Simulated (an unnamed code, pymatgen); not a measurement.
**What does ZnCr3C look like in a diffractometer?**

Space group Pm-3m (no. 221), a = 3.8044 Å.

```csv
site,atom,x,y,z
1a,Zn,0,0,0
3c,Cr,1/2,0,1/2
1b,C,1/2,1/2,1/2
```

A made-up structure: cell and coordinates come from a PBEsol relaxation of a made-up starting structure.

Q: Which lines appear with X-rays of λ = 1.2398 Å between 10° and 95°, and how strong are they (lines of intensity 0.1 or more; isotropic B of 1.36 Å² (Zn), 1 Å² (Cr) and 1.7 Å² (C))?

```
2θ (°)   d (Å)      I       hkl
26.645  2.6901    4.2       110
32.786  2.1965  100.0       111
38.039  1.9022   53.5       200
42.735  1.7014    0.2       210
47.047  1.5531    1.2       211
54.887  1.3451   26.4       220
62.031  1.2031    0.4       310
65.425  1.1471   22.0       311
68.728  1.0982    6.8       222
75.132  1.0168    0.3       321
81.351  0.9511    2.5       400
87.468  0.8967    0.1  411, 330
90.511  0.8728    5.8       331
93.556  0.8507    6.0       420
```

The strongest lines are 111 at 32.79°, 200 at 38.04° and 220 at 54.89°. Calculated with pymatgen: kinematic powder X-ray diffraction, neutral independent atoms without anomalous dispersion, Lorentz-polarisation factor of an unpolarised beam without monochromator.

Intensity goes as |F|² × multiplicity × Lorentz-polarisation factor, with F = Σ f exp(−B s²) × Σ exp 2πi(hx + ky + lz) over the elements, s = sin θ/λ (f in electrons):

| hkl | s (Å⁻¹) | Zn: f·T × phase sum | Cr: f·T × phase sum | C: f·T × phase sum | abs F | m | LP | I |
| --- | --- | --- | --- | --- | --- | --- | --- | --- |
| 111 | 0.228 | 21.71 × (1.00) | 16.42 × (3.00) | 2.94 × (-1.00) | 68.0 | 8 | 22.3 | 100.0 |
| 321 | 0.492 | 10.70 × (1.00) | 8.14 × (-1.00) | 1.14 × (1.00) | 3.7 | 48 | 3.6 | 0.3 |
| 210 | 0.294 | 18.59 × (1.00) | 13.86 × (-1.00) | 2.19 × (-1.00) | 2.5 | 24 | 12.5 | 0.2 |

For 111, |F| is 92 % of what all atoms in phase would give; for 210 it is 4 %.

Run times and hardware (ZnCr3C), all on 4 threads of Intel Xeon Platinum 8559C (Emerald Rapids), shared host:

| program | run | level | atoms | k-mesh | cutoff | wall time |
| --- | --- | --- | --- | --- | --- | --- |
| pymatgen | X-ray powder pattern | – | – | – | – | 1.1 s |
| unnamed code | cell relaxation | PBEsol, spin-polarised | 5 | 7×7×7 | 420 eV | 9.2 s |

[Logs are printed without paths, hosts, clocks, repeated set-up lines and the standing remarks that a program may print on its own settings, such as how far it seeks lower states.]

[A formula made up here can match a known compound.]
